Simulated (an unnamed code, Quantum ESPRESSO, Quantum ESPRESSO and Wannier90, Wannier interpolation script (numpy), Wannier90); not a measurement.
# 2H SnSSe monolayer: intrinsic spin Hall effect

How well does 2H SnSSe monolayer turn a charge current into a spin current?

Program: Quantum ESPRESSO and Wannier90. Level of theory: PBE, plane waves, spinors with spin–orbit coupling; Wannier interpolation. Results are calculated unless marked as measured.

## 1. Starting point

The cell holds 3 atoms: 1 Sn, 1 S and 1 Se. Its edges and angles: a = 3.204 Å, b = 3.204 Å, c = 16.250 Å, α = 90.0°, β = 90.0°, γ = 120.0°. own sheet built from covalent radii, 13 A of vacuum; start for a relaxation. Vacuum lies along c.

 

## 2. Coarse relaxation

The built sheet is only a guess, so atoms and in-plane cell are relaxed first, cheaply: no spin–orbit coupling and a coarse mesh. The height of the cell is held.

input.yaml

```yaml
crystal:
  lattice:
    - [3.20411, 0.0, 0.0]
    - [-1.602055, 2.774841, 0.0]
    - [0.0, 0.0, 16.25]
  atoms:
    - { symbol: Sn, position: [0.0, 0.0, 0.50456922] }
    - { symbol: S, position: [0.33333333, 0.66666667, 0.59781025] }
    - { symbol: Se, position: [0.33333333, 0.66666667, 0.39762053] }
kpoints:
  mp_grid: { grid: [6, 6, 1] }
scf:
  occupations: { method: fermi_dirac, width: 0.05 }
  max_iter: 100
hamiltonian:
  xc: pbe
relax:
  adjacent_minimum: "off"
  f_tol: 0.05
  max_steps: 40
  cell: { fix: [c, alpha, beta] }
```

On the command line:

```console
dft run input.yaml --threads 4 --pin off --max-ram 10240MiB --backend cpu --events-out ev --progress --plain --runs-dir out
```

Numbers of over 12 decimals in the logs are rounded to 6 here.

The log of the run:

```text
Engine: dft, aarch64-unknown-linux-gnu
Pseudopotentials: kind: paw
Pseudopotential: Sn, paw, valence charge 14, recommended cutoff 420 eV (normal), Sn.paw
Pseudopotential: S, paw, valence charge 6, recommended cutoff 420 eV (normal), S.paw
Pseudopotential: Se, paw, valence charge 16, recommended cutoff 420 eV (normal), Se.paw
Functional definition: PBE
  parameter kappa = 0.804
[...]
F+E_penalty+E_count = -12395.56536183 eV   max|allowed force component| = 1.297e-2 eV/Å   (the final SCF, on the basis selected at the relaxed cell)
  cell:  # Å, volume = 193.4139 Å³
    - [3.707249, 0, 0]
    - [-1.853625, 3.210572, 0]
    - [0, 0, 16.25]
  atoms:
    - { symbol: Sn, position: [-3.700743401630845e-17, -2.467162295326583e-17, 0.503378] }
    - { symbol: S, position: [0.333333, 0.666667, 0.601080] }
    - { symbol: Se, position: [0.333333, 0.666667, 0.395542] }
[key lines of the parts left out:]
SCF converged after 6 iterations
Free energy (F): -12395.565362 eV
Fermi energy:    -0.564758 eV
P = ⅓ Tr σ = 0.0117 GPa (0.117 kbar)
```

Run time: 5.6 s. Hardware: 4 threads of Arm Neoverse V2, shared host; peak memory 0.46 GiB.

Relaxation path:

```tsv
step	energy less that of the first step (eV)	largest force component (eV/Å)	pressure (GPa)	volume (Å³)
1	0.0000	3.2720	15.32	144.48
2	-1.4461	0.4554	5.29	158.90
3	-1.9266	0.7649	2.89	174.01
4	-2.1222	0.4240	0.59	189.24
5	-2.1352	0.1480	0.04	192.22
6	-2.1360	0.0073	0.00	192.49
7*	-2.1517	0.0090	0.09	192.49
8	-2.1520	0.0130	0.01	193.41
9*	-2.1520	0.0130	0.01	193.41
```

Relaxation steps marked * repeat the geometry before them on a plane-wave basis chosen anew for their cell, so energy and pressure can jump there.

The run keeps the 6 symmetry operations that it works with, so distortions that break them were not tested.

```tsv
cell as run	before	after	change
a (Å)	3.204	3.707	+15.7 %
b (Å)	3.204	3.707	+15.7 %
```

The atoms that moved most (Å, along periodic axes as changes of fractional coordinates times the final cell, across vacuum about the mean position):

```tsv
atom	dx	dy	dz	length
S2	0.000	0.000	0.053	0.053
Se3	0.000	0.000	-0.034	0.034
Sn1	0.000	0.000	-0.019	0.019
```

Final coordinates:

```xyz
3
Lattice="3.7072 0.0000 0.0000 -1.8536 3.2106 0.0000 0.0000 0.0000 16.2500" Properties=species:S:1:pos:R:3
Sn    0.0000    0.0000    8.1799
S     0.0000    2.1404    9.7675
Se    0.0000    2.1404    6.4276
```

## 3. Relaxation

A finer mesh and a tighter force limit finish the relaxation; a new start also renews the basis for the changed cell.

input.yaml

```yaml
crystal:
  lattice:
    - [3.707249428, 0.0, 0.0]
    - [-1.853624714, 3.2105721828, 0.0]
    - [0.0, 0.0, 16.25]
  atoms:
    - { symbol: Sn, position: [0.0, 0.0, 0.5033783182] }
    - { symbol: S, position: [0.3333333333, 0.6666666667, 0.6010795997] }
    - { symbol: Se, position: [0.3333333333, 0.6666666667, 0.3955420821] }
kpoints:
  mp_grid: { grid: [7, 7, 1] }
scf:
  occupations: { method: fermi_dirac, width: 0.05 }
  max_iter: 100
hamiltonian:
  xc: pbe
relax:
  adjacent_minimum: "off"
  f_tol: 0.01
  max_steps: 60
  cell: { fix: [c, alpha, beta] }
```

The log of the run:

```text
[...]
Crystal: 3 atoms, lattice volume = 193.414 Å³
Basis set: ecut = 420 eV, 3799 PW (Γ), exchange–correlation on 50×50×240 points (8 copies of the dense FFT grid, shifted against one another)
Bands: 22, of which v1, the nominal top of the filled ones, is band 18 counted from 1 (17 counted from 0)
Symmetry: 6 space group operations
[...]
k-points: 8 of 49 (time reversal used)
[...]
-0.000000      -0.000000      -0.015347
  P = ⅓ Tr σ = -0.0027 GPa (-0.027 kbar)
--- Relaxed structure (3 steps of the walk, 2 accepted, 1 SCFs on fresh bases) ---
[...]
cell:  # Å, volume = 193.3709 Å³
    - [3.706838, 0, 0]
    - [-1.853419, 3.210216, 0]
    - [0, 0, 16.25]
  atoms:
    - { symbol: Sn, position: [0, -3.700743415524894e-17, 0.503285] }
    - { symbol: S, position: [0.333333, 0.666667, 0.601116] }
    - { symbol: Se, position: [0.333333, 0.666667, 0.395599] }
[key lines of the parts left out:]
SCF converged after 5 iterations
Free energy (F): -12395.574247 eV
Fermi energy:    -0.522318 eV
```

The job ended after 2.9 s (4 threads; peak memory 0.46 GiB).

Little changed from the start: no atom moved by 0.005 Å and no cell edge by 0.1 %.

The relaxations use PAW potentials, the runs below norm-conserving ones.

## 4. SCF on spinors

A spin Hall current needs spin–orbit coupling here, so the states are spinors from the start. The run fixes the density and the energy scale for the windows of the Wannier step.

scf.in

```
&control
  calculation = 'scf', prefix = 'w', outdir = './tmp', pseudo_dir = './pseudo'
/
&system
  ibrav = 0, nat = 3, ntyp = 3
  ecutwfc = 73
  occupations = 'smearing', smearing = 'fd', degauss = 0.003675
  nbnd = 47
  noncolin = .true., lspinorb = .true.
/
&electrons
  conv_thr = 1e-09, mixing_beta = 0.4, mixing_mode = 'plain', electron_maxstep = 100
/
CELL_PARAMETERS angstrom
 3.70683792 -0.00000000 0.00000000
 -1.85341896 3.21021580 0.00000000
 0.00000000 0.00000000 16.25000000
ATOMIC_SPECIES
 Sn 1.0 Sn.upf
 S 1.0 S.upf
 Se 1.0 Se.upf
ATOMIC_POSITIONS crystal
 Sn -0.00000000 -0.00000000 0.50328484
 S 0.33333333 0.66666667 0.60111577
 Se 0.33333333 0.66666667 0.39559939
K_POINTS automatic
 7 7 1 0 0 0
```

On the command line:

```console
OMP_NUM_THREADS=1 mpirun -n 4 pw.x -nk 4 -in scf.in > scf.out
```

The log of the run:

```text
[excerpt: banner, timings and solver notes left out]
Program PWSCF v.7.5 starts
     bravais-lattice index     =            0
     lattice parameter (alat)  =       7.0049  a.u.
     unit-cell volume          =    1304.9317 (a.u.)^3
     number of atoms/cell      =            3
     number of atomic types    =            3
     number of electrons       =        36.00
     number of Kohn-Sham states=           47
     kinetic-energy cutoff     =      73.0000  Ry
     charge density cutoff     =     292.0000  Ry
     scf convergence threshold =      1.0E-09
     mixing beta               =       0.4000
     number of iterations used =            8  plain     mixing
     Exchange-correlation= PBE
                           (   1   4   3   4   0   0   0)
     Non magnetic calculation with spin-orbit
     celldm(1)=   7.004908  celldm(2)=   0.000000  celldm(3)=   0.000000
     celldm(4)=   0.000000  celldm(5)=   0.000000  celldm(6)=   0.000000
     crystal axes: (cart. coord. in units of alat)
               a(1) = (   1.000000  -0.000000   0.000000 )
               a(2) = (  -0.500000   0.866025   0.000000 )
               a(3) = (   0.000000   0.000000   4.383790 )
     reciprocal axes: (cart. coord. in units 2 pi/alat)
               b(1) = (  1.000000  0.577350 -0.000000 )
               b(2) = (  0.000000  1.154701 -0.000000 )
               b(3) = ( -0.000000 -0.000000  0.228113 )
     PseudoPot. # 1 for Sn read from file:
     ./pseudo/Sn.upf
     Pseudo is Norm-conserving + core correction, Zval = 14.0
     Generated using ONCVPSP code by D. R. Hamann
     PseudoPot. # 2 for S  read from file:
     ./pseudo/S.upf
     Pseudo is Norm-conserving + core correction, Zval =  6.0
     Generated using ONCVPSP code by D. R. Hamann
     PseudoPot. # 3 for Se read from file:
     ./pseudo/Se.upf
     Pseudo is Norm-conserving + core correction, Zval = 16.0
     Generated using ONCVPSP code by D. R. Hamann
     atomic species   valence    mass     pseudopotential
     Sn               14.00     1.00000     Sn( 1.00)
     S                 6.00     1.00000     S ( 1.00)
     Se               16.00     1.00000     Se( 1.00)
      6 Sym. Ops. (no inversion) found
   Cartesian axes
     site n.     atom                  positions (alat units)
         1        Sn     tau(   1) = (   0.0000000   0.0000000   2.2062952  )
[... cut ...]
     3.7358   3.8427   4.8420   4.8886   5.5082   5.5218   5.8853
          k = 0.1429 0.4124 0.0000 ( 13741 PWs)   bands (ev):
   -48.1734 -48.1734 -48.1380 -48.1380 -47.2869 -47.2869 -47.2556 -47.2556
   -47.2419 -47.2419 -22.9056 -22.8984 -22.8574 -22.8511 -21.8852 -21.8712
   -21.8435 -21.8354 -21.8083 -21.8032 -13.2753 -13.2707 -12.2489 -12.2451
    -7.5997  -7.5856  -4.4037  -4.3490  -4.1218  -4.0856  -3.6286  -3.6024
    -1.8640  -1.7907  -1.2667  -1.2289   0.4691   0.5681   2.4849   2.5335
     4.0768   4.2815   4.7509   4.7747   6.3333   6.3585   6.6774
          k = 0.1429 0.5774 0.0000 ( 13718 PWs)   bands (ev):
   -48.1733 -48.1732 -48.1379 -48.1379 -47.2868 -47.2868 -47.2556 -47.2555
   -47.2418 -47.2418 -22.9046 -22.8958 -22.8592 -22.8513 -21.8845 -21.8683
   -21.8471 -21.8372 -21.8054 -21.8004 -12.9408 -12.9333 -12.0562 -12.0518
    -8.0233  -8.0080  -4.6350  -4.5785  -4.5443  -4.5226  -3.7570  -3.6862
    -2.0693  -2.0028  -1.0731  -1.0382   0.0661   0.1610   2.2027   2.2528
     4.1871   4.3744   4.5312   4.6196   6.9107   6.9164   7.1176
          k = 0.2857 0.4949 0.0000 ( 13748 PWs)   bands (ev):
   -48.1734 -48.1734 -48.1380 -48.1380 -47.2869 -47.2869 -47.2557 -47.2556
   -47.2419 -47.2419 -22.9053 -22.8927 -22.8611 -22.8497 -21.8827 -21.8584
   -21.8535 -21.8385 -21.8102 -21.8012 -12.8723 -12.8608 -12.0143 -12.0077
    -7.8879  -7.8642  -5.0083  -4.9285  -4.3606  -4.2769  -4.0435  -3.9587
    -2.7807  -2.6778  -1.0228  -1.0011   0.4098   0.5196   2.0725   2.1675
     4.9115   5.2440   5.3424   5.4243   7.2121   7.2280   7.5743
     the Fermi energy is    -0.3650 ev
!    total energy              =    -422.05214089 Ry
     estimated scf accuracy    <          8.9E-11 Ry
     smearing contrib. (-TS)   =      -0.00030931 Ry
     internal energy E=F+TS    =    -422.05183158 Ry
     The total energy is F=E-TS. E is the sum of the following terms:
     one-electron contribution =   -1200.69532983 Ry
     hartree contribution      =     603.77772395 Ry
     xc contribution           =     -98.77735048 Ry
     ewald contribution        =     273.64312478 Ry
     convergence has been achieved in  11 iterations
     XML data file, charge density, pseudopotentials, collected wavefunctions
     Called by init_run:
     Called by electrons:
     Called by c_bands:
     Called by *egterg:
     Called by h_psi:
     General routines
     Parallel routines
=------------------------------------------------------------------------------=
   JOB DONE.
=------------------------------------------------------------------------------=
=------------------------------------------------------------------------------=
   JOB DONE.
=------------------------------------------------------------------------------=
```

Hardware: 4 MPI ranks.

This step gave:

```
Fermi energy : -0.365 eV
```

The run, held to time reversal, converged; its Fermi energy lies at -0.36 eV on this program's zero.

## 5. Reference path

A path that lies mostly off the mesh serves as the test of the interpolation.

bands.in

```
&control
  calculation = 'bands', prefix = 'w', outdir = './tmp', pseudo_dir = './pseudo', verbosity = 'low'
/
&system
  ibrav = 0, nat = 3, ntyp = 3
  ecutwfc = 73
  occupations = 'smearing', smearing = 'fd', degauss = 0.003675
  nbnd = 47
  noncolin = .true., lspinorb = .true.
/
&electrons
  conv_thr = 1e-09, mixing_beta = 0.4, mixing_mode = 'plain', electron_maxstep = 100, diago_full_acc = .true.
/
CELL_PARAMETERS angstrom
 3.70683792 -0.00000000 0.00000000
 -1.85341896 3.21021580 0.00000000
 0.00000000 0.00000000 16.25000000
ATOMIC_SPECIES
 Sn 1.0 Sn.upf
 S 1.0 S.upf
 Se 1.0 Se.upf
ATOMIC_POSITIONS crystal
 Sn -0.00000000 -0.00000000 0.50328484
 S 0.33333333 0.66666667 0.60111577
 Se 0.33333333 0.66666667 0.39559939
K_POINTS crystal_b
4
 0.00000000 0.00000000 0.00000000 10
 0.50000000 -0.00000000 0.00000000 10
 0.33333333 0.33333333 0.00000000 10
 0.00000000 0.00000000 0.00000000 10
```

On the command line:

```console
OMP_NUM_THREADS=1 mpirun -n 4 pw.x -nk 4 -in bands.in > bands.out
```

The log of the run:

```text
[excerpt: banner, timings and solver notes left out]
[banner, memory and clock lines left out]
     bravais-lattice index     =            0
     lattice parameter (alat)  =       7.0049  a.u.
     unit-cell volume          =    1304.9317 (a.u.)^3
     number of atoms/cell      =            3
     number of atomic types    =            3
     number of electrons       =        36.00
     number of Kohn-Sham states=           47
     kinetic-energy cutoff     =      73.0000  Ry
     charge density cutoff     =     292.0000  Ry
     Exchange-correlation= PBE
[...]
k = 0.0000 0.0000 0.0000 ( 13859 PWs)   bands (ev):
   -48.1742 -48.1742 -48.1382 -48.1382 -47.2880 -47.2880 -47.2558 -47.2558
   -47.2423 -47.2423 -22.9122 -22.9122 -22.8499 -22.8499 -21.8937 -21.8937
   -21.8215 -21.8215 -21.8159 -21.8159 -14.4426 -14.4426 -13.0578 -13.0578
    -6.9229  -6.9229  -2.3378  -2.3378  -1.7401  -1.7401  -1.6342  -1.6342
    -0.6812  -0.6812  -0.3956  -0.3956   0.0489   0.0489   3.1521   3.1521
     3.7016   3.7016   4.0214   4.0214   4.6967   4.6967   5.3121
     XML data file, pseudopotentials, collected wavefunctions
```

## 6. States on the Wannier mesh

This interface needs every point of a uniform mesh, without symmetry, and many empty states for the outer window.

nscf.in

```
&control
  calculation = 'nscf', prefix = 'w', outdir = './tmp', pseudo_dir = './pseudo', verbosity = 'low'
/
&system
  ibrav = 0, nat = 3, ntyp = 3
  ecutwfc = 73
  occupations = 'smearing', smearing = 'fd', degauss = 0.003675
  nbnd = 101
  noncolin = .true., lspinorb = .true.
  nosym = .true., noinv = .true.
/
&electrons
  conv_thr = 1e-09, mixing_beta = 0.4, mixing_mode = 'plain', electron_maxstep = 100, diago_full_acc = .true.
/
CELL_PARAMETERS angstrom
 3.70683792 -0.00000000 0.00000000
 -1.85341896 3.21021580 0.00000000
 0.00000000 0.00000000 16.25000000
ATOMIC_SPECIES
 Sn 1.0 Sn.upf
 S 1.0 S.upf
 Se 1.0 Se.upf
ATOMIC_POSITIONS crystal
 Sn -0.00000000 -0.00000000 0.50328484
 S 0.33333333 0.66666667 0.60111577
 Se 0.33333333 0.66666667 0.39559939
K_POINTS crystal
16
 0.0000000000 0.0000000000 0.0000000000 0.06250000
 0.0000000000 0.2500000000 0.0000000000 0.06250000
 0.0000000000 0.5000000000 0.0000000000 0.06250000
 ... (the rest of the uniform mesh)
```

On the command line:

```console
OMP_NUM_THREADS=1 mpirun -n 4 pw.x -nk 4 -in nscf.in > nscf.out
```

The log of the run:

```text
[excerpt: banner, timings and solver notes left out]
[banner, memory and clock lines left out]
     bravais-lattice index     =            0
     lattice parameter (alat)  =       7.0049  a.u.
     unit-cell volume          =    1304.9317 (a.u.)^3
     number of atoms/cell      =            3
     number of atomic types    =            3
     number of electrons       =        36.00
     number of Kohn-Sham states=          101
     kinetic-energy cutoff     =      73.0000  Ry
     charge density cutoff     =     292.0000  Ry
[...]
11.1332  11.1347  11.7685  11.8034  12.1423  12.1473  12.3972  12.4074
    12.4969  12.5252  12.6370  12.6581  13.7038  13.7367  14.1821  14.1980
    14.3549  14.3813  14.7721  14.7902  15.0342  15.0487  15.3410  15.3795
    15.5776  15.5992  15.7836  15.7979  16.4159  16.4450  16.8275  16.8353
    17.2812  17.2998  17.7561  17.7791  18.4260
     the Fermi energy is    -0.4107 ev
     (compare with:    -0.3650 eV, computed in scf)
     XML data file, pseudopotentials, collected wavefunctions
```

The job ended (4 MPI ranks).

## 7. The interface to Wannier90

Overlaps between neighbouring points give spreads and the position operator; the spin matrices serve the spin current.

pw2wan.in

```
&inputpp
  outdir = './tmp', prefix = 'w', seedname = 'w'
  write_mmn = .true., write_amn = .true., write_spn = .true., spn_formatted = .true.
/
```

On the command line:

```console
OMP_NUM_THREADS=1 mpirun -n 4 pw2wannier90.x -in pw2wan.in > pw2wannier90.out
```

The log of the run:

```text
[excerpt: banner, timings and solver notes left out]
[banner, memory and clock lines left out]
     Reading nscf_save data
     ./tmp/w.save/
     IMPORTANT: XC functional enforced from input :
     Exchange-correlation= PBE
                           (   1   4   3   4   0   0   0)
     Any further DFT definition will be discarded
     Please, verify this is what you really want
     Reading collected, re-writing distributed wavefunctions
      Spin CASE ( non-collinear )
  Wannier mode is: standalone
  -----------------
  *** Reading nnkp
  -----------------
[...]
0.000000    0.000000    2.206274  1  1  1    1.000000
[... cut ...]
  *** Compute  A projections
  Number of local k points =       16
  AMN calculated
  ---------------
  *** Compute  M
  ---------------
  Number of local k points =       16
  MMN calculated
  ------------------
  *** Compute  Spin
  ------------------
  Number of local k points =       16
  SPIN calculated
  *** Orbital terms are not computed
  *** SHC terms are not computed
  ----------------
  *** Write bands
  ----------------
  *** Plot info is not printed
  *** Parity info is not printed
  ------------
  *** Stop pp
  ------------
     Internal routines:
     Internal routines:
```

[end of part 1 of 3]

[Logs and program files are shortened in this print: banners, set-up blocks, solver, clock and traceback lines can be left out without a mark of their own.]

[Logs are printed without paths, hosts, clocks, repeated set-up lines and the standing remarks that a program may print on its own settings, such as how far it seeks lower states.]

[Hosts, paths, dates, database ids (printed as entryN), source tags and the programs' standing remarks are cut or masked in the printed files.]

[Where a cell is said to come from a database of computed structures, the database is the Materials Project.]

[Lattice constants of own cells that a recipe calls measured were typed without a cited source.]
